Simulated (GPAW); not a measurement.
# Screening of a field by 1T-BiSI monolayer, part 2 of 2

Aim: the dipole that a field along the normal induces in 1T-BiSI monolayer.

GPAW 26.7.0; GPAW, PAW setups; layer in a repeated cell with vacuum, relaxation of atoms and in-plane cell (the session's first sound run).

So far. Step 5 (In a field): The dipole is now -0.0806 e Å, against -0.035 in the run without a field.

**8. In a field**

run.py

```python
import json
import numpy as np
from ase import Atoms
from gpaw import GPAW, PW
from gpaw.external import ConstantElectricField

slab = Atoms(
    ['I', 'Bi', 'S'],
    positions=[
        [2.09468, 1.20936, 8.00000],
        [-0.00000, -0.00000, 10.18494],
        [-0.00000, 2.41872, 11.52005]],
    cell=[[4.18935, -0.0, 0.0], [-2.09468, 3.62808, 0.0], [0.0, 0.0, 19.52]],
    pbc=[True, True, False])

slab.calc = GPAW(mode=PW(400), xc='PBE', kpts={'size': (9, 9, 1), 'gamma': True},
                 occupations={'name': 'fermi-dirac', 'width': 0.05}, nbands='160%',
                 convergence={'density': 1e-05}, maxiter=200,
                 poissonsolver={'dipolelayer': 'xy'},
                 external=ConstantElectricField(0.1, [0, 0, 1]),
                 symmetry={'tolerance': 1e-3}, txt='slab.txt')
result = {}
energy = slab.get_potential_energy()
fermi = slab.calc.get_fermi_level()
v = slab.calc.get_electrostatic_potential().mean((0, 1)) - fermi
n = slab.calc.get_pseudo_density().mean((0, 1))
L = slab.cell[2, 2]
z = np.arange(len(v)) * L / len(v)
low, high = slab.positions[:, 2].min(), slab.positions[:, 2].max()
below, above = np.interp([low - 5.8, high + 5.8], z, v)
slopes = [np.interp(x, z, np.gradient(v, z)) for x in (low - 5.8, high + 5.8)]
eps = np.array([[slab.calc.get_eigenvalues(k, s) for k in range(len(slab.calc.get_ibz_k_points()))]
                for s in range(slab.calc.get_number_of_spins())]) - fermi
top, bottom = eps[eps < 0].max(), eps[eps > 0].min()
dipole = slab.get_dipole_moment()[2]
print(f'energy {energy:.4f} eV, Fermi level {fermi:.4f} eV, dipole {dipole:.5f} e A')
print(f'potential 5.8 A off the faces, from the Fermi level: lower {below:.4f} eV, upper {above:.4f} eV')
print(f'slope of the potential there: lower {slopes[0]:.5f}, upper {slopes[1]:.5f} eV/A')
print(f'nearest levels on the mesh: {top:.4f} and {bottom:.4f} eV')
print('magnetic moment', round(slab.get_magnetic_moment(), 3))
result.update(energy=energy, fermi=fermi, dipole=dipole, below=below, above=above, slopes=slopes, edges=[top, bottom],
              z=z.tolist(), v=v.tolist(), n=n.tolist(), positions=slab.positions.tolist(),
              forces=slab.get_forces(apply_constraint=False).tolist(), moments=slab.get_magnetic_moments().tolist())
json.dump(result, open('result.json', 'w'))
```

Command:

```bash
OMP_NUM_THREADS=1 OPENBLAS_NUM_THREADS=1 python run.py
```

Wall time 42 s (1 thread of Intel Xeon Platinum 8488C (Sapphire Rapids), shared host); peak memory 0.34 GiB.

Electrostatic potential energy of an electron (without an applied field's), less the Fermi level, planar mean against z:

```
z (Å)  electrostatic potential energy of an electron (without an applied field's), less the Fermi level, planar mean (eV)
    0                                                                                                                5.33
    1                                                                                                                5.40
    2                                                                                                                5.40
    3                                                                                                                5.40
    4                                                                                                                5.40
    5                                                                                                                5.39
    6                                                                                                                5.26
    7                                                                                                                2.75
    8                                                                                                               -13.5
    9                                                                                                              -0.170
   10                                                                                                               -13.1
   11                                                                                                               -6.12
   12                                                                                                               -1.35
   13                                                                                                                4.94
   14                                                                                                                5.25
   15                                                                                                                5.27
   16                                                                                                                5.27
   17                                                                                                                5.27
   18                                                                                                                5.27
   19                                                                                                                5.27
```

The dipole is now 0.0110 e Å, against -0.035 in the run without a field.

**9. Field on**

Changes to run.py since step 8:

```diff
@@ -19,3 +19,3 @@
                  poissonsolver={'dipolelayer': 'xy'},
-                 external=ConstantElectricField(0.1, [0, 0, 1]),
+                 external=ConstantElectricField(0.2, [0, 0, 1]),
                  symmetry={'tolerance': 1e-3}, txt='slab.txt')
```

Wall time 44 s (1 thread); peak memory 0.34 GiB.

Electrostatic potential energy of an electron (without an applied field's), less the Fermi level, planar mean against z:

| z (Å) | electrostatic potential energy of an electron (without an applied field's), less the Fermi level, planar mean (eV) |
| --- | --- |
| 0.0 | 5.35 |
| 0.5 | 5.68 |
| 1.0 | 5.68 |
| 1.5 | 5.68 |
| 2.0 | 5.68 |
| 2.5 | 5.68 |
| 3.0 | 5.68 |
| 3.5 | 5.68 |
| 4.0 | 5.68 |
| 4.5 | 5.68 |
| 5.0 | 5.68 |
| 5.5 | 5.65 |
| 6.0 | 5.54 |
| 6.5 | 5.06 |
| 7.0 | 3.00 |
| 7.5 | -4.41 |
| 8.0 | -13.4 |
| 8.5 | -5.43 |
| 9.0 | -0.102 |
| 9.5 | -3.63 |
| 10.0 | -13.2 |
| 10.5 | -11.6 |
| 11.0 | -6.24 |
| 11.5 | -10.6 |
| 12.0 | -1.56 |
| 12.5 | 3.51 |
| 13.0 | 4.69 |
| 13.5 | 4.94 |
| 14.0 | 4.99 |
| 14.5 | 5.01 |
| 15.0 | 5.01 |
| 15.5 | 5.01 |
| 16.0 | 5.01 |
| 16.5 | 5.01 |
| 17.0 | 5.01 |
| 17.5 | 5.01 |
| 18.0 | 5.01 |
| 18.5 | 5.01 |
| 19.0 | 5.01 |

The dipole is now 0.0568 e Å, against -0.035 in the run without a field.

**10. Field on**

Changes to run.py since step 9:

```diff
@@ -19,3 +19,3 @@
                  poissonsolver={'dipolelayer': 'xy'},
-                 external=ConstantElectricField(0.2, [0, 0, 1]),
+                 external=ConstantElectricField(0.3, [0, 0, 1]),
                  symmetry={'tolerance': 1e-3}, txt='slab.txt')
```

Elapsed: 42 s, on 1 thread; peak memory 0.34 GiB.

The electrostatic potential energy of an electron (without an applied field's), less the Fermi level, planar mean by z:

| z (Å) | electrostatic potential energy of an electron (without an applied field's), less the Fermi level, planar mean (eV) |
| --- | --- |
| 0.0 | 5.36 |
| 0.5 | 5.97 |
| 1.0 | 5.97 |
| 1.5 | 5.97 |
| 2.0 | 5.97 |
| 2.5 | 5.97 |
| 3.0 | 5.97 |
| 3.5 | 5.97 |
| 4.0 | 5.97 |
| 4.5 | 5.97 |
| 5.0 | 5.96 |
| 5.5 | 5.93 |
| 6.0 | 5.82 |
| 6.5 | 5.33 |
| 7.0 | 3.24 |
| 7.5 | -4.21 |
| 8.0 | -13.2 |
| 8.5 | -5.31 |
| 9.0 | -0.0370 |
| 9.5 | -3.61 |
| 10.0 | -13.2 |
| 10.5 | -11.6 |
| 11.0 | -6.36 |
| 11.5 | -10.7 |
| 12.0 | -1.77 |
| 12.5 | 3.27 |
| 13.0 | 4.44 |
| 13.5 | 4.68 |
| 14.0 | 4.73 |
| 14.5 | 4.74 |
| 15.0 | 4.75 |
| 15.5 | 4.75 |
| 16.0 | 4.75 |
| 16.5 | 4.75 |
| 17.0 | 4.75 |
| 17.5 | 4.75 |
| 18.0 | 4.75 |
| 18.5 | 4.75 |
| 19.0 | 4.75 |

The dipole is now 0.103 e Å, against -0.035 in the run without a field.

**11. The series**

The members are put on one axis.

This step: induced dipole against applied field (GPAW 26.7.0).

Dipole along the normal against field:

| field (V/Å) | dipole along the normal (e·Å) |
| --- | --- |
| -0.200 | -0.126 |
| -0.100 | -0.0806 |
| -0.050 | -0.0577 |
| 0.000 | -0.0347 |
| 0.050 | -0.0119 |
| 0.100 | 0.0110 |
| 0.200 | 0.0568 |
| 0.300 | 0.103 |

**12. Results**

```yaml
work_function_upper_and_lower_face_fermi_level_placed_in_the_gap_by_the_smearing: 5.524 and 5.109 eV
ionisation_energy_from_the_upper_face_highest_filled_level_on_the_mesh: 6.54 eV
electron_affinity_from_the_upper_face_lowest_empty_kohn_sham_level_on_the_mesh: 4.61 eV
dipole_along_the_normal: -0.0347 e Å
induced_dipole_per_field: 0.458 e Å per V/Å
out_of_plane_polarisability_per_area_alpha_eps_0_a: 5.45 Å
```

The field induces 0.458 e Å per V/Å, a polarisable thickness α/(ε0 A) of 5.45 Å beside 3.52 Å between the outermost nuclei. A perfect conductor would give the distance between its two image planes; a dielectric of thickness t gives t(1 - 1/ε). The two faces differ by 0.41 eV, the step that the slab's dipole makes (e p/(ε0 A) gives 0.41 eV), so the dipole layer is needed. The levels nearest the Fermi level on the mesh lie 1.93 eV apart, so the slab is gapped there: the smearing puts the Fermi level inside the gap, and from either face the ionisation energy is the work function plus 1.0 eV. Both are Kohn-Sham levels on the mesh, and semilocal gaps are too small, so the affinity tends to come out too large and the ionisation energy too small. The induced dipole is linear in the field over this range. With elements this heavy, spin-orbit coupling can move band edges by tenths of an eV. The relaxation of atoms and cell ran in a fully periodic cell without the dipole layer, so the atoms of this polar layer felt a small spurious field. The layer's cell and atoms come from the relaxation; spin-orbit coupling and temperature are left out.

[Logs are printed without paths, hosts, clocks, repeated set-up lines and the standing remarks that a program may print on its own settings, such as how far it seeks lower states.]

[Hosts, paths, dates, database ids (printed as entryN), source tags and the programs' standing remarks are cut or masked in the printed files.]
